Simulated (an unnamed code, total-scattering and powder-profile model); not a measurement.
## What does this PDF say?

The sample is crystalline CdPb2. Simulated PDF in the usual small-box form: Gaussian pair peaks weighted by bi bj/⟨b⟩² (atomic numbers for X-rays), the baseline −4πρ₀r, resolution damping and a Fourier cut at Qmax. Settings: X-ray weights (bi = Z), Uiso Pb 0.003, Cd 0.0034 Å², Qmax 24 Å⁻¹, Qdamp 0.04 Å⁻¹, Qbroad 0 Å⁻¹, δ₂ 0 Å², r up to 15.0 Å.

r in Å, G in Å⁻²: 1.00 -0.4, 1.20 -0.5, 1.40 -0.6, 1.60 -0.7, 1.80 -0.7, 2.00 -0.8, 2.20 -1.0, 2.40 -1.0, 2.60 -1.0, 2.80 -1.1, 3.00 -1.0, 3.20 -0.2, 3.40 6.9, 3.60 2.8, 3.80 -0.4, 4.00 -0.5, 4.20 0.3, 4.40 -1.6, 4.60 -1.9, 4.80 -1.9, 5.00 -2.0, 5.20 -0.8, 5.40 2.0, 5.60 0.2, 5.80 -0.9, 6.00 3.8, 6.20 -0.8, 6.40 -1.8, 6.60 1.9, 6.80 4.7, 7.00 2.3, 7.20 -2.7, 7.40 -3.0, 7.60 -3.1, 7.80 -2.8, 8.00 -0.5, 8.20 1.5, 8.40 2.5, 8.60 -0.6, 8.80 -0.7, 9.00 2.7, 9.20 4.1, 9.40 0.0, 9.60 -2.7, 9.80 -1.8, 10.00 0.1, 10.20 -1.6, 10.40 -1.0, 10.60 1.7, 10.80 0.7, 11.00 0.3, 11.20 -0.4, 11.40 -1.5, 11.60 0.0, 11.80 2.0, 12.00 0.8, 12.20 -0.8, 12.40 2.7, 12.60 -1.0, 12.80 -2.5, 13.00 -1.2, 13.20 0.2, 13.40 -0.2, 13.60 1.2, 13.80 1.0, 14.00 0.0, 14.20 -0.9, 14.40 -0.2, 14.60 -1.2, 14.80 1.1, 15.00 2.1

Q: Which pairs make the first peaks, at what distances and how many?

| maximum (Å) | G (Å⁻²) | heaviest pairs near it |
| --- | --- | --- |
| 3.12 | 0.5 | Pb–Cd 3.139 Å, 1 per Pb on average |
| 3.47 | 9.3 | Pb–Cd 3.451 to 3.502 Å, 3 per Pb on average; Pb–Pb 3.436 to 3.579 Å, 6 per Pb on average |
| 3.90 | 0.5 | Pb–Pb 3.906 Å, 2 per Pb on average |
| 4.24 | 0.6 | Pb–Cd 4.239 Å, 2 per Pb on average |

Weights bi bj/⟨b⟩² an atom pair: Pb–Pb 1.35, Pb–Cd 0.79, Cd–Cd 0.46.

Below the shortest distance G follows −4πρ₀r with ρ₀ = 0.0336 Å⁻³, a slope of -0.422 Å⁻³. The cut at Qmax adds ripples of period 2π/Qmax = 0.26 Å.

The structure:

Space group C2/m (no. 12), a = 8.8297 Å, b = 5.9285 Å, c = 3.4359 Å, β = 96.91°.

```
site  atom       x  y       z
  4i    Pb  0.6776  0  0.2983
  2a    Cd       0  0       0
```

The structure is made up (other elements in a known structure type) and was relaxed with DFT (PBE) in that symmetry; it need not be stable.

The run (unnamed code, cell relaxation, PBE, CdPb2, 3 atoms, k-mesh 6×6×6, cutoff 420 eV) took 49 s on 4 threads of Arm Neoverse V1, shared host.

[Logs are printed without paths, hosts, clocks, repeated set-up lines and the standing remarks that a program may print on its own settings, such as how far it seeks lower states.]

[A formula made up here can match a known compound.]
